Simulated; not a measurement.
## ZnBr2 (model cell, started as rutile), mode at q = (0, 0, -0.5) of 51.0i cm⁻¹, pattern of space group no. 63: energy from the parent against largest atomic shift, fitted and tested on a withheld row

System: ZnBr2 (model cell, started as rutile), mode at q = (0, 0, -0.5) of 51.0i cm⁻¹, pattern of space group no. 63, 4 Zn and 8 Br in the cell. Cell as run: a = 6.378, b = 6.378, c = 7.419 Å, angles 90.0, 90.0, 90.0°, 12 atoms. From the study “What ZnBr2 (model cell, started as rutile) distorts into”.

Method: DFT PBEsol, scalar-relativistic, plane waves, PAW. Settings shared by all rows: cutoff 420 eV. How so shallow a well moves with the k mesh was not tested. Each path keeps the symmetry of its pattern, so a lower phase may lie along a pattern not tried. The starting cell was built on a prototype and not taken from a measurement, so the phase need not exist.

Results; the value marked ? is withheld:

```
largest atomic shift (Å)  energy from the parent (meV/atom)
                       0                               0.00
                    0.04                              -0.09
                    0.08                              -0.34
                    0.14                              -0.81
                    0.22                                  ?
                    0.32                               3.71
                    0.45                              28.03
```

Q: Choose a law, fit it, and give the withheld energy from the parent (largest atomic shift = 0.22 Å).

**Law.** Measured from the parent, where it is zero, the energy is expanded in even powers of the amplitude, as for a mode whose two signs are alike. In symbols, E = c2 u² + c4 u⁴ + c6 u⁶, with energy from the parent in meV/atom.

**Fit.** Least squares on 5 rows gives c2 = -58.7528, c4 = 880.389 and c6 = 460.754.

| largest atomic shift (Å) | computed | fit | computed − fit |
| --- | --- | --- | --- |
| 0.04 | -0.09 | -0.092 | 0.002 |
| 0.08 | -0.34 | -0.340 | 0.000 |
| 0.14 | -0.81 | -0.810 | 0.000 |
| 0.32 | 3.71 | 3.710 | 0.000 |
| 0.45 | 28.03 | 28.030 | 0.000 |

The quadratic term is negative, so the parent is unstable along this mode; the fit's minimum lies at u = 0.18 Å, 0.964 meV/atom down.

**Prediction.** At largest atomic shift = 0.22 Å the law predicts -0.729 meV/atom. The computed value is -0.72 meV/atom, 0.009 above the prediction. The row lies between fitted rows, so this is an interpolation.

Wall times in the study that this comes from, which may hold more runs than are used here (PBEsol, ZnBr2, cutoff 420 eV), all on 8 threads of Intel Xeon 6975P-C (Granite Rapids), shared host:

| run | atoms | k-mesh | q-mesh | runs | wall time |
| --- | --- | --- | --- | --- | --- |
| SCF | 6 | 4×4×4 | – | 1 | 1.8 s |
| cell relaxation | 6 | 4×4×6 | – | 2 | 4.1 to 8.4 s each |
| DFPT phonons and Raman tensors | 6 | 4×4×6 | 1×1×2 | 1 | 3.2 min |
| SCF | 12 | 4×4×4 | – | 7 | 4 to 4.8 s each |

[Logs are printed without paths, hosts, clocks, repeated set-up lines and the standing remarks that a program may print on its own settings, such as how far it seeks lower states.]

[Hosts, paths, dates, database ids (printed as entryN), source tags and the programs' standing remarks are cut or masked in the printed files.]
